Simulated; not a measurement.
# One crystal, many levels of theory: GeSe (puckered layers in the stacking of the orthorhombic crystal)

Wanted: a ladder of band gaps for GeSe (puckered layers in the stacking of the orthorhombic crystal), from density functionals to G0W0.

Calculated with an electronic-structure code; density functionals, hybrids and G0W0, plane waves, PAW.

This is a report of a sequence of runs, with most program output left out.

### Step 1. Starting point

The cell holds 8 atoms: 4 Ge and 4 Se. Cell: a = 4.333 Å, b = 3.921 Å, c = 39.400 Å, α = 90.0°, β = 90.0°, γ = 90.0°. Regions: layer 1, 4 atoms (2 Ge and 2 Se); layer 2, 4 atoms (2 Ge and 2 Se). Vacuum lies along c.

The structure was relaxed with PBE-D3(BJ). At the settings of the band run the largest force is still 0.05 eV/Å. The runs that relaxed it are not among those shown. The default PAW set here is soft_2. Its files were made with PBE. The Coulomb interaction is cut off across the vacuum.

### Step 2. PBE on the 4×6×1 mesh

Levels along a band path and on the mesh show where this functional puts the band edges.

This step: DFT, PBE, plane waves, PAW.

input.yaml reads:

```yaml
crystal:
  lattice:
    - [4.3328930814, 0.0, 0.0]
    - [0.0, 3.9207818414, 0.0]
    - [0.0, 0.0, 39.4]
  atoms:
    - { symbol: Ge, position: [0.0985380178, 0.25, 0.3971905829] }
    - { symbol: Ge, position: [0.6020249308, 0.75, 0.463200595] }
    - { symbol: Se, position: [0.501841554, 0.75, 0.3989013717] }
    - { symbol: Se, position: [1.0033332058, 0.25, 0.4606778579] }
    - { symbol: Ge, position: [0.9014619822, 0.75, 0.6028094171] }
    - { symbol: Ge, position: [0.3979750692, 0.25, 0.536799405] }
    - { symbol: Se, position: [0.498158446, 0.25, 0.6010986283] }
    - { symbol: Se, position: [-0.0033332058, 0.75, 0.5393221421] }
  periodic: [true, true, false]
kpoints:
  mp_grid: { grid: [4, 6, 1] }
  band_path:
    path: [[0, 0, 0], [0.5, 0, 0], [0.5, 0.5, 0], [0, 0.5, 0], [0, 0, 0]]
    npoints: 10
hamiltonian:
  xc: pbe
scf:
  occupations: { method: fermi_dirac, width: 0.02 }
  n_extra_bands: 6
output:
  eigenvalues: true
  forces: true
  stress: true
  write_density: true
  write_potential: true
  elf: true
  volumetric_format: npy
```

Started as:

```sh
> dft run input.yaml --threads 3 --pin off --max-ram 92160MiB --backend cuda --events-out ev --progress --plain --runs-dir out --devices 1 --max-vram 13GiB
```

It took 14 s on 1 × NVIDIA H100 80GB HBM3 (shared by 6 runs) with 3 threads of AMD EPYC 7R13 (Zen 3), shared host; peak memory 1.3 GiB; 17 s of CPU time.

This step gave:

```
filled bands                    : 60
gap                             : 1.026 eV
valence top at                  : k = (0.400, 0.000, 0.000)
conduction bottom at            : k = (0.400, 0.000, 0.000)
least direct gap                : 1.026 eV
cell height                     : 39.40 Å
thickness between outer atoms   : 8.101 Å
ionisation potential (top face) : 4.548 eV
electron affinity (top face)    : 3.523 eV
```

Over mesh and path the gap is 1.026 eV, direct, at k = (0.400, 0.000, 0.000). On the 4×6×1 mesh alone the same run gives 1.488 eV, so that mesh misses an edge of PBE: 1.488 − 1.026 = +0.462 eV.

### Step 3. PBE+SOC on the 4×6×1 mesh

This run has two-component orbitals with spin-orbit coupling.

This step: DFT, PBE with spin-orbit coupling, plane waves, PAW.

input.yaml: that of step 2 with these lines changed.

```diff
@@ -18,4 +18,9 @@
   band_path:
-    path: [[0, 0, 0], [0.5, 0, 0], [0.5, 0.5, 0], [0, 0.5, 0], [0, 0, 0]]
-    npoints: 10
+    path:
+      - [0.0, 0.0, 0.0]
+      - [0.5, 0.0, 0.0]
+      - [0.5, 0.5, 0.0]
+      - [0.0, 0.5, 0.0]
+      - [0.4, 0.0, 0.0]
+    npoints: 1
 hamiltonian:
@@ -24,3 +29,6 @@
   occupations: { method: fermi_dirac, width: 0.02 }
-  n_extra_bands: 6
+  n_extra_bands: 12
+magnetization:
+  noncollinear: true
+  spin_orbit: true
 output:
```

Elapsed: 17 s, on 1 × NVIDIA H100 80GB HBM3 (shared by 6 runs) with 3 threads; peak memory 2.1 GiB.

Numbers from this step:

```
gap                             : 1.013 eV
valence top at                  : k = (0.400, 0.000, 0.000)
conduction bottom at            : k = (0.400, 0.000, 0.000)
least direct gap                : 1.013 eV
cell height                     : 39.40 Å
thickness between outer atoms   : 8.101 Å
ionisation potential (top face) : 4.540 eV
electron affinity (top face)    : 3.527 eV
```

Over mesh and listed points the gap is 1.013 eV, direct, at k = (0.400, 0.000, 0.000). On the 4×6×1 mesh alone the same run gives 1.479 eV, so that mesh misses an edge of PBE+SOC: 1.479 − 1.013 = +0.466 eV. PBE+SOC against PBE: 1.013 − 1.026 = −0.013 eV, with the same mesh, set of files (read in its fully relativistic form for the spin-orbit run) and cutoff, and both edges at the same k points. The spin-orbit run sees mesh and listed points alone, so its gap is an upper bound: the coupling can move an edge off these points, and the change over the zone, its sign included where it is small, is not known. The program's warnings for this run: xc potential rough in thin density.

### Step 4. HSE06 on the 4×6×1 mesh

HSE06 mixes in a quarter of exact exchange at short range.

This step: DFT, HSE06, plane waves, PAW.

input.yaml: that of step 3 with these lines changed.

```diff
@@ -26,16 +26,7 @@
 hamiltonian:
-  xc: pbe
+  xc: hse06
 scf:
-  occupations: { method: fermi_dirac, width: 0.02 }
-  n_extra_bands: 12
-magnetization:
-  noncollinear: true
-  spin_orbit: true
+  occupations: { method: fixed }
+  n_extra_bands: 6
 output:
   eigenvalues: true
-  forces: true
-  stress: true
-  write_density: true
-  write_potential: true
-  elf: true
-  volumetric_format: npy
```

It took 81 s on 1 × NVIDIA H100 80GB HBM3 (shared by 6 runs) with 3 threads; peak memory 2.5 GiB; 2.2 min of CPU time.

Numbers from this step:

```
gap                             : 1.493 eV
valence top at                  : k = (0.400, 0.000, 0.000)
conduction bottom at            : k = (0.400, 0.000, 0.000)
least direct gap                : 1.493 eV
ionisation potential (top face) : 4.852 eV
electron affinity (top face)    : 3.359 eV
exact-exchange fraction         : 0.25
```

Over mesh and listed points the gap is 1.493 eV, direct, at k = (0.400, 0.000, 0.000). On the 4×6×1 mesh alone the same run gives 1.963 eV, so that mesh misses an edge of HSE06: 1.963 − 1.493 = +0.470 eV. HSE06 against PBE: 1.493 − 1.026 = +0.467 eV, with the same mesh, files and cutoff, and both edges at the same k points.

### Step 5. G0W0@PBE, 6×6×1 mesh, 1297 empty bands, screening to 90 eV

G0W0 replaces the xc potential by a self-energy built once from the orbitals of the start. Levels are corrected in the window of bands that the input names, at points of the mesh.

This step: G0W0 on PBE, plane waves, PAW.

input.yaml: that of step 4 with these lines changed.

```diff
@@ -16,17 +16,13 @@
 kpoints:
-  mp_grid: { grid: [4, 6, 1] }
-  band_path:
-    path:
-      - [0.0, 0.0, 0.0]
-      - [0.5, 0.0, 0.0]
-      - [0.5, 0.5, 0.0]
-      - [0.0, 0.5, 0.0]
-      - [0.4, 0.0, 0.0]
-    npoints: 1
+  mp_grid: { grid: [6, 6, 1] }
 hamiltonian:
-  xc: hse06
+  xc: pbe
 scf:
   occupations: { method: fixed }
-  n_extra_bands: 6
-output:
-  eigenvalues: true
+  convergence: { dr2_threshold: 1.0e-10 }
+gw:
+  n_empty_bands: 1297
+  ecut_chi: 90.0
+  qp_bands: [v2, c2]
+  qp_kpoints: band_edges
+  screening: { model: contour_deformation }
```

It took 6.8 min on 1 × NVIDIA H100 80GB HBM3 (shared by 6 runs) with 3 threads; peak memory 10 GiB; 12 min of CPU time.

This step gave:

| Property | Result |
| --- | --- |
| bands summed | 1357 |
| plane waves in the screening matrix | 1309 |
| G0W0 gap over the corrected points | 1.708 eV |
| k of the valence top | 0.3333, 0, 0 |
| k of the conduction bottom | 0, 0, 0 |
| starting gap on the mesh | 1.223 eV |
| Z at the valence top | 0.7343 |
| Z at the conduction bottom | 0.7490 |
| least direct G0W0 gap over the corrected points | 1.870 eV |

Over 12 of 16 irreducible mesh points the G0W0 gap is 1.708 eV, from k = (0.333, 0.000, 0.000) to k = Γ. The PBE gap of this run on the mesh is 1.223 eV. Other states bound it: the two that bound the G0W0 gap lie 1.226 eV apart in PBE, so state for state the correction is 1.708 − 1.226 = +0.482 eV, while gap against gap it is 1.708 − 1.223 = +0.485 eV.

### Step 6. Gap and time by level

Each gap is the least one over the points named; times are wall times on shared hosts, not benchmarks. A G0W0 time includes the run's own self-consistent start. Runs with listed points see these and the mesh alone, so an edge that moves elsewhere is missed. Rows marked * are further runs, not shown as steps, whose inputs differ from the G0W0 step on the same start in the columns given; solver thresholds can differ too.

```
    level   mesh       files, cutoff  bands summed, screening                            points  gap (eV)            valence top      conduction bottom  least direct gap (eV)     time
      PBE  4×6×1  soft_2 PAW, 420 eV                        -                     mesh and path     1.026  (0.400, 0.000, 0.000)  (0.400, 0.000, 0.000)                  1.026     14 s
  PBE+SOC  4×6×1  soft_2 PAW, 420 eV                        -            mesh and listed points     1.013  (0.400, 0.000, 0.000)  (0.400, 0.000, 0.000)                  1.013     17 s
    HSE06  4×6×1  soft_2 PAW, 420 eV                        -            mesh and listed points     1.493  (0.400, 0.000, 0.000)  (0.400, 0.000, 0.000)                  1.493     81 s
G0W0@PBE*  6×6×1  soft_2 PAW, 420 eV               597, 50 eV  12 of 16 irreducible mesh points     1.576  (0.333, 0.000, 0.000)                      Γ                  1.774  3.6 min
 G0W0@PBE  6×6×1  soft_2 PAW, 420 eV              1357, 90 eV  12 of 16 irreducible mesh points     1.708  (0.333, 0.000, 0.000)                      Γ                  1.870  6.8 min
```

### Step 7. Outcome

```
PBE, over mesh and path                                             : 1.026 eV
PBE+SOC, over mesh and listed points                                : 1.013 eV
HSE06, over mesh and listed points                                  : 1.493 eV
G0W0@PBE (1357 bands, 6×6×1), over 12 of 16 irreducible mesh points : 1.708 eV
known limits                                                        : finite bands, screening cutoff and k mesh; no spin-orbit coupling in G0W0
```

In words: The rows run from 1.013 eV (PBE+SOC) to 1.708 eV (G0W0@PBE (1357 bands, 6×6×1)). They differ in mesh, bands and screening cutoff of G0W0 and the points over which the gap was sought as well as in level, so only pairs that share these are like for like. PBE+SOC against PBE: 1.013 − 1.026 = −0.013 eV, with the same mesh, set of files (read in its fully relativistic form for the spin-orbit run) and cutoff, and both edges at the same k points. The spin-orbit run sees mesh and listed points alone, so its gap is an upper bound: the coupling can move an edge off these points, and the change over the zone, its sign included where it is small, is not known. HSE06 against PBE: 1.493 − 1.026 = +0.467 eV, with the same mesh, files and cutoff, and both edges at the same k points. G0W0@PBE (1357 bands, 6×6×1) moves the gap of its own start on the mesh by 1.708 − 1.223 = +0.485 eV, with other states at the edges (they lie 1.226 eV apart at the start). Over mesh and path, PBE puts the valence top at k = (0.400, 0.000, 0.000) and conduction bottom at k = (0.400, 0.000, 0.000), where no G0W0 correction was computed. The G0W0 gap over the whole zone is therefore not known from this run; at its settings it can only be equal to or under the 1.708 eV found, and no correction is carried over from another point. For the start itself the gap is 1.026 eV over mesh and path and 1.223 eV on the mesh of the G0W0 run, in runs that differ in mesh (4×6×1 and 6×6×1). What spin-orbit coupling does to the G0W0 levels was not computed, so no sum with the G0W0 gap is formed. For G0W0@PBE: from 597 bands and 50 eV to 1357 bands and 90 eV the gap moves by 1.708 − 1.576 = +0.132 eV; bands and screening cutoff rise together, so their parts are not told apart. Two runs can't test a law of convergence, so the limit is not known. For the further run with 597 bands on the 6×6×1 mesh, the program warns: eigensolver not converged. The G0W0 runs are scalar-relativistic. No pair of G0W0 runs that differ in the mesh alone is shown (6×6×1 is a supercell whose nearest images lie 24 Å apart), so the error from the mesh is not known here. G0W0 is shown with one set of atomic data (soft_2 PAW), so the error from the files is not known here.

[Paths, hosts, dates, memory and timing lines, banners, echoed tables and standing remarks are left out of the program output.]

[Logs are printed without paths, hosts, clocks, repeated set-up lines and the standing remarks that a program may print on its own settings, such as how far it seeks lower states.]

[Runs of the session that timed out or met a known fault of the program may be left out.]

[Cells called generated may have been cut or substituted from an entry of the Crystallography Open Database or the Materials Project.]

[Hosts, paths, dates, database ids (printed as entryN), source tags and the programs' standing remarks are cut or masked in the printed files.]
